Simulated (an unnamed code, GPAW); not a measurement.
**Geometry or basis: what sets the conductance of propane-1,3-diamine between two Au chains**

Wanted: T(E) of propane-1,3-diamine between two Au chains at a relaxed geometry in two programs, beside the unrelaxed structure.

Main program and level: GPAW 26.7.0 and the unnamed code; unnamed-code plane waves; relaxation of the junction with the lead ends held, in the first sound run; inputs show where later runs differ.

## Step 1: The starting structure

The cell holds 27 atoms: 12 Au, 10 H, 2 N and 3 C. Cell: a = 9.949 Å, b = 9.000 Å, c = 36.994 Å, α = 90.0°, β = 90.0°, γ = 90.0°. Regions: left lead, 6 atoms (6 Au); channel, 15 atoms (10 H, 2 N and 3 C); right lead, 6 atoms (6 Au). Vacuum lies along a and b. The structure is stacked along c, and the current runs across the ab planes.

## Step 2: Relaxing the atoms

Transmission follows bond lengths closely, so the atoms between the held lead ends are relaxed first, from a slightly shaken start that lets symmetry break.

input.yaml reads:

```yaml
crystal:
  lattice:
    - [9.9493827941, 0.0, 0.0]
    - [0.0, 9.0, 0.0]
    - [0.0, 0.0, 36.9935562245]
  atoms:
    - { symbol: Au, position: [0.5, 0.5, 0.0351412552] }
    - { symbol: Au, position: [0.5, 0.5, 0.1054237656] }
    - { symbol: Au, position: [0.5, 0.5, 0.175706276] }
    - { symbol: Au, position: [0.5, 0.5, 0.2459887864] }
    - { symbol: Au, position: [0.5037824907, 0.5025896734, 0.3170537691] }
    - { symbol: Au, position: [0.4967369482, 0.5028900579, 0.3864174369] }
    - { symbol: H, position: [0.3349334844, 0.4132702995, 0.4329368439] }
    - { symbol: H, position: [0.3316465114, 0.5888985328, 0.4323205524] }
    - { symbol: "N", position: [0.3916271089, 0.4995143001, 0.4336461736] }
    - { symbol: H, position: [0.5381597129, 0.4020190067, 0.4658443411] }
    - { symbol: H, position: [0.5452007694, 0.5937948629, 0.4653852716] }
    - { symbol: C, position: [0.4788717119, 0.5014427486, 0.4649388734] }
    - { symbol: H, position: [0.3278098401, 0.4051896388, 0.498144814] }
    - { symbol: H, position: [0.3273286632, 0.5930260666, 0.4998617528] }
    - { symbol: C, position: [0.3901448802, 0.5042446392, 0.5000463076] }
    - { symbol: C, position: [0.4818312331, 0.4965101269, 0.5343906064] }
    - { symbol: H, position: [0.5489675401, 0.5956707959, 0.5349025376] }
    - { symbol: H, position: [0.546130275, 0.4017549761, 0.5333477194] }
    - { symbol: "N", position: [0.3980283737, 0.49909867, 0.5671650229] }
    - { symbol: H, position: [0.3378536339, 0.5955789276, 0.5660304614] }
    - { symbol: H, position: [0.3381134822, 0.4118714434, 0.5667701161] }
    - { symbol: Au, position: [0.5018447153, 0.5004389767, 0.6139905895] }
    - { symbol: Au, position: [0.5011819842, 0.4981245899, 0.6838153243] }
    - { symbol: Au, position: [0.5, 0.5, 0.7540112136] }
    - { symbol: Au, position: [0.5, 0.5, 0.824293724] }
    - { symbol: Au, position: [0.5, 0.5, 0.8945762344] }
    - { symbol: Au, position: [0.5, 0.5, 0.9648587448] }
kpoints:
  mp_grid: { grid: [1, 1, 2] }
hamiltonian:
  xc: pbe
scf:
  occupations: { method: fermi_dirac, width: 0.1 }
relax:
  f_tol: 0.03
  max_steps: 80
  constraints: [{ sites: [0, 1, 2, 3, 23, 24, 25, 26] }]
```

Launch:

```
dft run input.yaml --threads 4 --pin off --max-ram 8192MiB --backend cpu --events-out ev --progress --plain --runs-dir out
```

Numbers of over 12 decimals in the logs are rounded to 6 here.

What it wrote:

```text
Engine: dft, aarch64-unknown-linux-gnu
Pseudopotentials: kind: paw
Pseudopotential: Au, paw, valence charge 19, recommended cutoff 420 eV (normal), Au.paw
Pseudopotential: H, paw, valence charge 1, recommended cutoff 420 eV (normal), H.paw
Pseudopotential: N, paw, valence charge 5, recommended cutoff 420 eV (normal), N.paw
Pseudopotential: C, paw, valence charge 4, recommended cutoff 420 eV (normal), C.paw
Functional definition: PBE
  parameter kappa = 0.804
  parameter beta = 0.066725
  exchange = pbe_x(kappa = kappa, mu = beta*pi^2/3)
  correlation = pbe_c(beta = beta)
Crystal: 27 atoms, lattice volume = 3312.567 Å³
Basis set: ecut = 420 eV, 64757 PW (Γ), exchange–correlation on 144×128×500 points (8 copies of the dense FFT grid, shifted against one another)
Bands: 157, of which v1, the nominal top of the filled ones, is band 130 counted from 1 (129 counted from 0)
Symmetry: 1 space group operations
Space group: P1 (ITA 1), of the structure as read, at distance tolerance 1.5e-4 Å
k-points: 2
Non-local potential: Au, projectors of the file, l = 0: 3, l = 1: 2, l = 2: 2, l = 3: 1
Non-local potential: H, projectors of the file, l = 0: 2, l = 1: 1
Non-local potential: N, projectors of the file, l = 0: 2, l = 1: 2, l = 2: 1
Non-local potential: C, projectors of the file, l = 0: 2, l = 1: 2, l = 2: 1
PAW form: soft (Blöchl's): semilocal exchange-correlation on the pseudo side does not see the compensation charge
PAW one-centre angular grid: Au, 590 points (default); XC on 64 Gauss nodes
PAW one-centre angular grid: H, 110 points (default); XC on 64 Gauss nodes
PAW one-centre angular grid: N, 110 points (default); XC on 64 Gauss nodes
PAW one-centre angular grid: C, 110 points (default); XC on 64 Gauss nodes
Initial density: superposition of atomic densities (neutral atoms: chi_scale 0, normalization atom), corrected by the library's trained network
Initial wavefunctions: pseudopotential atomic-orbital guess
Functional: x = pbe(κ = 0.804, μ = 0.219515), c = pbe(β = 0.066725)
SCF iter   1: F=—  HF=-159457.445191 eV  |F-HF|=—  |Δ(HF+E_count)|=         —  Δρ=5.68e-3  dr2=1.14e1  ethr=1.77e-3  ⟨swp⟩=8.0  Hψ=1379  notcnv=0  defer=15
preconditioner: auto → LDOS  [insulator: Δε(μ)=0.267 eV  Ē_g=7.010 eV  σ=0.100 eV  W_gap=0.58  n_scr=316 (ndim 8)  ℏωp=8.2 eV  f_vac=0.794  D(μ)=5.94/eV (n_scr^D=6)  ε∞_Penn≈2.4  β→1.0]
SCF iter   2: F=—  HF=-159456.476659 eV  |F-HF|=—  |Δ(HF+E_count)|=   9.69e-1  Δρ=5.33e-3  dr2=1.61e0  ethr=1.77e-3  ⟨swp⟩=3.0  Hψ=550  notcnv=0  defer=35
SCF iter   3: F=—  HF=-159456.356847 eV  |F-HF|=—  |Δ(HF+E_count)|=   1.20e-1  Δρ=2.74e-3  dr2=3.39e-1  ethr=6.19e-4  ⟨swp⟩=3.5  Hψ=650  notcnv=0  defer=29
SCF iter   4: F=—  HF=-159456.294761 eV  |F-HF|=—  |Δ(HF+E_count)|=   6.21e-2  Δρ=4.85e-4  dr2=1.92e-2  ethr=1.30e-4  ⟨swp⟩=2.0  Hψ=623  notcnv=0  defer=29
SCF iter   5: F=—  HF=-159456.300345 eV  |F-HF|=—  |Δ(HF+E_count)|=   5.58e-3  Δρ=3.42e-4  dr2=7.98e-3  ethr=7.38e-6  ⟨swp⟩=2.0  Hψ=462  notcnv=0  defer=29
SCF iter   6: F=—  HF=-159456.300526 eV  |F-HF|=—  |Δ(HF+E_count)|=   1.81e-4  Δρ=1.06e-4  dr2=1.05e-3  ethr=3.07e-6  ⟨swp⟩=2.0  Hψ=442  notcnv=0  defer=29
SCF iter   7: F=—  HF=-159456.300658 eV  |F-HF|=—  |Δ(HF+E_count)|=   1.32e-4  Δρ=5.61e-5  dr2=2.76e-4  ethr=4.02e-7  ⟨swp⟩=2.5  Hψ=388  notcnv=0  defer=29
SCF iter   8: F=—  HF=-159456.300705 eV  |F-HF|=—  |Δ(HF+E_count)|=   4.75e-5  Δρ=3.08e-5  dr2=7.39e-5  ethr=1.06e-7  ⟨swp⟩=2.0  Hψ=444  notcnv=0  defer=29
SCF iter   9: F=-159456.300717 eV  HF=-159456.300715 eV  |F-HF|=1.48e-6  |Δ(HF+E_count)|=   9.93e-6  Δρ=1.40e-5  dr2=1.31e-5  ethr=8.65e-9  ⟨swp⟩=5.0  Hψ=1002  notcnv=0
SCF 1 converged in 9 iterations: F = -159456.300717 eV  dr2 = 1.31e-5
  greatest PAW one-centre occupation: 1.000 electrons in one spin orbital (limit 2), on the Au atom at site 21 (counted from 0), in its partial waves of l = 0
relax step   1: F+E_penalty+E_count = -159456.30071664 eV  Δ(F+E_penalty+E_count) = +0.000e0 eV  max|allowed force component| = 3.474e0 eV/Å  Δτ_max = 0.0000 Å  (9 SCF iters, dr2 threshold 2.25e-5 eV, accepted)
Initial density: handed on by an earlier stage of this run
Initial wavefunctions: those handed on with the density
iter 1 solved again at ethr=1.39e-4 eV; its pass at ethr=3.10e-3 eV (dr2=3.62e-1 eV) is discarded
SCF iter   1: F=—  HF=-159457.095873 eV  |F-HF|=—  |Δ(HF+E_count)|=         —  Δρ=3.97e-3  dr2=4.77e-1  ethr=1.39e-4  ⟨swp⟩=2.0  Hψ=1208  notcnv=0  defer=29
eigensolver tolerance schedule calibrated: the retry pair's looser diagonalisation under-reported the residual by θ = 0.24 (0.18/decade); ethr = c·dr2/N_el runs at the constant in force after the calibration composes with the one it found (an armed cap, an earlier calibration), c = 3.1e-2
preconditioner: auto → LDOS  [metal: Δε(μ)=0.033 eV  Ē_g=6.676 eV  σ=0.100 eV  W_gap=0.08  n_scr=316 (ndim 8)  ℏωp=8.2 eV  f_vac=0.796  D(μ)=13.67/eV (n_scr^D=34)  β→1.0]
SCF iter   2: F=—  HF=-159457.064736 eV  |F-HF|=—  |Δ(HF+E_count)|=   3.11e-2  Δρ=2.05e-3  dr2=1.86e-1  ethr=5.76e-5  ⟨swp⟩=3.0  Hψ=749  notcnv=0  defer=29
SCF iter   3: F=—  HF=-159457.015965 eV  |F-HF|=—  |Δ(HF+E_count)|=   4.88e-2  Δρ=6.25e-4  dr2=2.68e-2  ethr=2.25e-5  ⟨swp⟩=3.0  Hψ=690  notcnv=0  defer=29
SCF iter   4: F=—  HF=-159457.010931 eV  |F-HF|=—  |Δ(HF+E_count)|=   5.03e-3  Δρ=1.70e-4  dr2=2.55e-3  ethr=3.23e-6  ⟨swp⟩=3.0  Hψ=537  notcnv=0  defer=29
SCF iter   5: F=—  HF=-159457.011063 eV  |F-HF|=—  |Δ(HF+E_count)|=   1.32e-4  Δρ=7.76e-5  dr2=6.90e-4  ethr=3.08e-7  ⟨swp⟩=2.0  Hψ=508  notcnv=0  defer=29
SCF iter   6: F=—  HF=-159457.011155 eV  |F-HF|=—  |Δ(HF+E_count)|=   9.19e-5  Δρ=4.56e-5  dr2=2.18e-4  ethr=8.34e-8  ⟨swp⟩=2.0  Hψ=433  notcnv=0  defer=29
SCF iter   7: F=-159457.011149 eV  HF=-159457.011166 eV  |F-HF|=1.68e-5  |Δ(HF+E_count)|=   1.09e-5  Δρ=2.05e-5  dr2=4.40e-5  ethr=1.21e-8  ⟨swp⟩=3.0  Hψ=1036  notcnv=0
SCF 2 converged in 7 iterations: F = -159457.011149 eV  dr2 = 4.40e-5
  greatest PAW one-centre occupation: 1.000 electrons in one spin orbital (limit 2), on the Au atom at site 5 (counted from 0), in its partial waves of l = 0
relax step   2: F+E_penalty+E_count = -159457.01114868 eV  Δ(F+E_penalty+E_count) = -7.104e-1 eV  max|allowed force component| = 1.118e0 eV/Å  Δτ_max = 0.1973 Å  (7 SCF iters, dr2 threshold 1.00e-4 eV, accepted)
SCF iter   1: F=—  HF=-159457.319085 eV  |F-HF|=—  |Δ(HF+E_count)|=         —  Δρ=3.23e-3  dr2=2.40e-1  ethr=1.50e-3  ⟨swp⟩=4.5  Hψ=690  notcnv=0  defer=26
preconditioner: auto → LDOS  [metal: Δε(μ)=0.201 eV  Ē_g=6.656 eV  σ=0.100 eV  W_gap=0.41  n_scr=316 (ndim 8)  ℏωp=8.2 eV  f_vac=0.796  D(μ)=12.60/eV (n_scr^D=32)  β→1.0]
[...]
relax step   5: F+E_penalty+E_count = -159457.69518404 eV  Δ(F+E_penalty+E_count) = -2.292e-1 eV  max|allowed force component| = 5.974e-1 eV/Å  Δτ_max = 0.1961 Å  (7 SCF iters, dr2 threshold 1.00e-4 eV, accepted)
relax step   6: F+E_penalty+E_count = -159457.85646803 eV  Δ(F+E_penalty+E_count) = -1.613e-1 eV  max|allowed force component| = 4.832e-1 eV/Å  Δτ_max = 0.1936 Å  (5 SCF iters, dr2 threshold 1.00e-4 eV, accepted)
relax step   7: F+E_penalty+E_count = -159457.95064948 eV  Δ(F+E_penalty+E_count) = -9.418e-2 eV  max|allowed force component| = 3.064e-1 eV/Å  Δτ_max = 0.1949 Å  (5 SCF iters, dr2 threshold 1.00e-4 eV, accepted)
relax step   8: F+E_penalty+E_count = -159457.99346478 eV  Δ(F+E_penalty+E_count) = -4.282e-2 eV  max|allowed force component| = 8.536e-2 eV/Å  Δτ_max = 0.2000 Å  (6 SCF iters, dr2 threshold 3.77e-5 eV, accepted)
relax step   9: F+E_penalty+E_count = -159457.98754534 eV  Δ(F+E_penalty+E_count) = +5.919e-3 eV  max|allowed force component| = 4.694e-1 eV/Å  Δτ_max = 0.1618 Å  (9 SCF iters, rejected (line search))
relax step  10: F+E_penalty+E_count = -159458.00146062 eV  Δ(F+E_penalty+E_count) = -7.996e-3 eV  max|allowed force component| = 4.494e-2 eV/Å  Δτ_max = 0.0779 Å  (8 SCF iters, accepted)
relax step  11: F+E_penalty+E_count = -159458.00555462 eV  Δ(F+E_penalty+E_count) = -4.094e-3 eV  max|allowed force component| = 5.041e-2 eV/Å  Δτ_max = 0.0734 Å  (9 SCF iters, accepted)
relax step  12: F+E_penalty+E_count = -159458.01017441 eV  Δ(F+E_penalty+E_count) = -4.620e-3 eV  max|allowed force component| = 3.489e-2 eV/Å  Δτ_max = 0.1119 Å  (8 SCF iters, accepted)
relax step  13: F+E_penalty+E_count = -159458.01494378 eV  Δ(F+E_penalty+E_count) = -4.769e-3 eV  max|allowed force component| = 7.404e-2 eV/Å  Δτ_max = 0.1954 Å  (10 SCF iters, accepted)
relax step  14: F+E_penalty+E_count = -159458.01945948 eV  Δ(F+E_penalty+E_count) = -4.516e-3 eV  max|allowed force component| = 8.133e-2 eV/Å  Δτ_max = 0.1433 Å  (7 SCF iters, dr2 threshold 2.63e-6 eV, accepted)
relax step  15: F+E_penalty+E_count = -159458.02170877 eV  Δ(F+E_penalty+E_count) = -2.249e-3 eV  max|allowed force component| = 5.869e-2 eV/Å  Δτ_max = 0.0808 Å  (6 SCF iters, dr2 threshold 6.61e-6 eV, accepted)
relax step  16: F+E_penalty+E_count = -159458.02239962 eV  Δ(F+E_penalty+E_count) = -6.909e-4 eV  max|allowed force component| = 5.029e-2 eV/Å  Δτ_max = 0.0675 Å  (7 SCF iters, dr2 threshold 1.79e-6 eV, accepted)
relax step  17: F+E_penalty+E_count = -159458.02325464 eV  Δ(F+E_penalty+E_count) = -8.550e-4 eV  max|allowed force component| = 2.628e-2 eV/Å  Δτ_max = 0.0170 Å  (6 SCF iters, dr2 threshold 1.32e-6 eV, accepted)
iter 1 solved again at ethr=1.03e-10 eV; its pass at ethr=3.10e-3 eV (dr2=2.67e-7 eV) is discarded
SCF iter   1: F=—  HF=-159458.023231 eV  |F-HF|=—  |Δ(HF+E_count)|=         —  Δρ=1.74e-6  dr2=2.68e-7  ethr=1.03e-10  ⟨swp⟩=1.0  Hψ=740  notcnv=0  defer=30
preconditioner: auto → LDOS  [insulator: Δε(μ)=0.278 eV  Ē_g=6.609 eV  σ=0.100 eV  W_gap=0.56  n_scr=316 (ndim 8)  ℏωp=8.2 eV  f_vac=0.794  D(μ)=10.13/eV (n_scr^D=24)  ε∞_Penn≈2.5  β→1.0]
SCF iter   2: F=-159458.023255 eV  HF=-159458.023255 eV  |F-HF|=4.69e-8  |Δ(HF+E_count)|=   2.40e-5  Δρ=9.50e-7  dr2=7.64e-8  ethr=3.85e-11  ⟨swp⟩=3.0  Hψ=1065  notcnv=0
SCF 18 converged in 2 iterations: F = -159458.023255 eV  dr2 = 7.64e-8
relax step  18: F+E_penalty+E_count = -159458.02325479 eV  Δ(F+E_penalty+E_count) = -1.477e-7 eV  max|allowed force component| = 2.627e-2 eV/Å  Δτ_max = 0.0000 Å  (2 SCF iters, accepted)
SCF converged after 2 iterations
Free energy (F): -159458.023255 eV
Harris-Foulkes:  -159458.023255 eV  (|F-HF|=4.69e-8)
Internal energy: -159457.665423 eV  (E = F + TS)
E sigma→0 (E₀):  -159457.844339 eV
Entropy (-TS):   -0.357831 eV (-13.253 meV/atom)
Fermi energy:    -3.590292 eV
--- Per-component energies (eV) ---
  E_band       = -7898.584828
  E_kinetic    = 7942.367537
  E_local      = -84540.626964  (includes V_loc(G=0)·N_el)
  E_nonlocal   = 1086.529420
  E_hartree    = 37879.999612
  E_xc         = -3066.949211
  E_vxc        = -3714.292684  (∫ρ·V_xc dr)
  E_paw        = -117052.650607  (= ΣΔE_a)
  E_vpaw       = -4432.572101  (= ΣTr[D̂ρ^β])
  E_aug_tail   = 0.003875  (compensation charges beyond the density's cutoff)
  E_ewald      = -1706.339085
  E_smearing   = -0.357831  (= −TS)
  E_closure    = -0.000000  (closes the sum)
  Σ components = -159458.023255   (vs F -159458.023255, Δ=0.00e0)
--- Forces (eV/Å), atoms counted from 1 ---
  atom   1  Au    -0.01321478     0.00067655     0.04287531
  atom   2  Au     0.00915750     0.00024641    -0.11718172
  atom   3  Au     0.09059097     0.00084623     0.26780908
  atom   4  Au    -0.08529948    -0.00216958     0.05568059
  atom   5  Au     0.00552818    -0.00265888    -0.02235145
  atom   6  Au    -0.01322759    -0.00253238     0.02627427
  atom   7  H      0.01311050     0.01288818    -0.00256852
  atom   8  H      0.00615856    -0.00993415    -0.00202041
  atom   9  N     -0.01417891     0.00229427    -0.01191837
  atom  10  H     -0.00872660     0.00394282     0.00392817
  atom  11  H     -0.00619709    -0.00854294     0.00143929
  atom  12  C      0.01869842    -0.00030499     0.01081741
  atom  13  H      0.00569263     0.00564228     0.00131474
  atom  14  H      0.00590893    -0.00604938    -0.00264736
  atom  15  C     -0.01879799     0.00009410    -0.00254300
  atom  16  C      0.02061170    -0.00067598    -0.00455286
  atom  17  H     -0.01191653    -0.00355202    -0.00401995
  atom  18  H     -0.00616133     0.01211113    -0.00357246
  atom  19  N     -0.00854198     0.00610642     0.00134790
  atom  20  H      0.01130366    -0.00998780     0.00248837
  atom  21  H      0.00030348     0.00305871     0.00138701
  atom  22  Au     0.00064231    -0.00322198     0.00446505
  atom  23  Au     0.00320189     0.00418493    -0.01009666
  atom  24  Au    -0.08805651     0.02103384    -0.04311834
  atom  25  Au     0.08747417    -0.02557592    -0.26765157
  atom  26  Au     0.00888602    -0.00048563     0.11726337
  atom  27  Au    -0.01303794     0.00256162    -0.04284213
  max |Σ_I F_I| component: 8.78e-5 eV/Å
--- Relaxed structure (18 steps of the walk, 17 accepted, 0 SCFs on fresh bases) ---
  F+E_penalty+E_count = -159458.02325479 eV   max|allowed force component| = 2.627e-2 eV/Å
  atoms:
    - { symbol: Au, position: [0.5, 0.5, 0.0351412552] }
    - { symbol: Au, position: [0.5, 0.5, 0.105424] }
    - { symbol: Au, position: [0.5, 0.5, 0.175706276] }
    - { symbol: Au, position: [0.5, 0.5, 0.2459887864] }
    - { symbol: Au, position: [0.612019, 0.502304, 0.310505] }
    - { symbol: Au, position: [0.528228, 0.499919, 0.375570] }
    - { symbol: H, position: [0.380997, 0.412273, 0.431284] }
    - { symbol: H, position: [0.388944, 0.593964, 0.431988] }
    - { symbol: N, position: [0.446749, 0.499823, 0.431688] }
    - { symbol: H, position: [0.591416, 0.391578, 0.463394] }
    - { symbol: H, position: [0.600779, 0.587351, 0.463989] }
    - { symbol: C, position: [0.530621, 0.493224, 0.464967] }
    - { symbol: H, position: [0.374826, 0.403504, 0.499534] }
    - { symbol: H, position: [0.386751, 0.599416, 0.500481] }
    - { symbol: C, position: [0.447090, 0.496524, 0.500033] }
    - { symbol: C, position: [0.529846, 0.487496, 0.535166] }
    - { symbol: H, position: [0.602557, 0.579082, 0.536765] }
    - { symbol: H, position: [0.587779, 0.383707, 0.536261] }
    - { symbol: N, position: [0.445490, 0.493786, 0.568369] }
    - { symbol: H, position: [0.390705, 0.590125, 0.568610] }
    - { symbol: H, position: [0.377010, 0.408877, 0.568093] }
    - { symbol: Au, position: [0.525658, 0.482454, 0.624476] }
    - { symbol: Au, position: [0.607769, 0.464686, 0.689623] }
    - { symbol: Au, position: [0.5, 0.5, 0.7540112136] }
    - { symbol: Au, position: [0.5, 0.5, 0.824293724] }
    - { symbol: Au, position: [0.5, 0.5, 0.8945762344] }
    - { symbol: Au, position: [0.5, 0.5, 0.964859] }
```

Wall time 5.1 min (4 threads of Arm Neoverse V1, shared host); peak memory 4.8 GiB.

Relaxation path:

| step | energy less that of the first step (eV) | largest force component (eV/Å) |
| --- | --- | --- |
| 1 | 0.0000 | 3.4737 |
| 2 | -0.7104 | 1.1183 |
| 3 | -0.9641 | 0.6968 |
| 4 | -1.1653 | 0.5141 |
| 5 | -1.3945 | 0.5974 |
| 6 | -1.5558 | 0.4832 |
| 7 | -1.6499 | 0.3064 |
| 8 | -1.6927 | 0.0854 |
| 9 | -1.6868 | 0.4694 |
| 10 | -1.7007 | 0.0449 |
| 11 | -1.7048 | 0.0504 |
| 12 | -1.7095 | 0.0349 |
| 13 | -1.7142 | 0.0740 |
| 14 | -1.7187 | 0.0813 |
| 15 | -1.7210 | 0.0587 |
| 16 | -1.7217 | 0.0503 |
| 17 | -1.7225 | 0.0263 |
| 18 | -1.7225 | 0.0263 |

Relaxation step 9 was tried and not accepted.

The atoms that moved most (Å):

| atom | dx | dy | dz | length |
| --- | --- | --- | --- | --- |
| Au23 | 1.060 | -0.301 | 0.215 | 1.123 |
| Au5 | 1.077 | -0.003 | -0.242 | 1.104 |
| H14 | 0.591 | 0.058 | 0.023 | 0.594 |
| H8 | 0.570 | 0.046 | -0.012 | 0.572 |
| C15 | 0.567 | -0.069 | 0.000 | 0.571 |
| H11 | 0.553 | -0.058 | -0.052 | 0.558 |
| H17 | 0.533 | -0.149 | 0.069 | 0.558 |
| N9 | 0.548 | 0.003 | -0.072 | 0.553 |

Final coordinates:

```cif
data_structure
_symmetry_space_group_name_H-M 'P 1'
_symmetry_Int_Tables_number 1
_cell_length_a 9.9494
_cell_length_b 9.0000
_cell_length_c 36.9936
_cell_angle_alpha 90.000
_cell_angle_beta 90.000
_cell_angle_gamma 90.000
_cell_volume 3312.57
loop_
_atom_site_label
_atom_site_type_symbol
_atom_site_fract_x
_atom_site_fract_y
_atom_site_fract_z
_atom_site_occupancy
Au1 Au 0.50000 0.50000 0.03514 1
Au2 Au 0.50000 0.50000 0.10542 1
Au3 Au 0.50000 0.50000 0.17571 1
Au4 Au 0.50000 0.50000 0.24599 1
Au5 Au 0.61202 0.50230 0.31050 1
Au6 Au 0.52823 0.49992 0.37557 1
H7 H 0.38100 0.41227 0.43128 1
H8 H 0.38894 0.59396 0.43199 1
N9 N 0.44675 0.49982 0.43169 1
H10 H 0.59142 0.39158 0.46339 1
H11 H 0.60078 0.58735 0.46399 1
C12 C 0.53062 0.49322 0.46497 1
H13 H 0.37483 0.40350 0.49953 1
H14 H 0.38675 0.59942 0.50048 1
C15 C 0.44709 0.49652 0.50003 1
C16 C 0.52985 0.48750 0.53517 1
H17 H 0.60256 0.57908 0.53677 1
H18 H 0.58778 0.38371 0.53626 1
N19 N 0.44549 0.49379 0.56837 1
H20 H 0.39070 0.59013 0.56861 1
H21 H 0.37701 0.40888 0.56809 1
Au22 Au 0.52566 0.48245 0.62448 1
Au23 Au 0.60777 0.46469 0.68962 1
Au24 Au 0.50000 0.50000 0.75401 1
Au25 Au 0.50000 0.50000 0.82429 1
Au26 Au 0.50000 0.50000 0.89458 1
Au27 Au 0.50000 0.50000 0.96486 1
```

This step gave:

```yaml
free_energy: -159458.0233 eV
smearing_term_ts: 0.3578 eV
symmetry_operations: 1
```

The relaxation lowered the energy of the cell by 1.72 eV.

[end of part 1 of 4]

[Logs are printed without paths, hosts, clocks, repeated set-up lines and the standing remarks that a program may print on its own settings, such as how far it seeks lower states.]

[Hosts, paths, dates, database ids (printed as entryN), source tags and the programs' standing remarks are cut or masked in the printed files.]
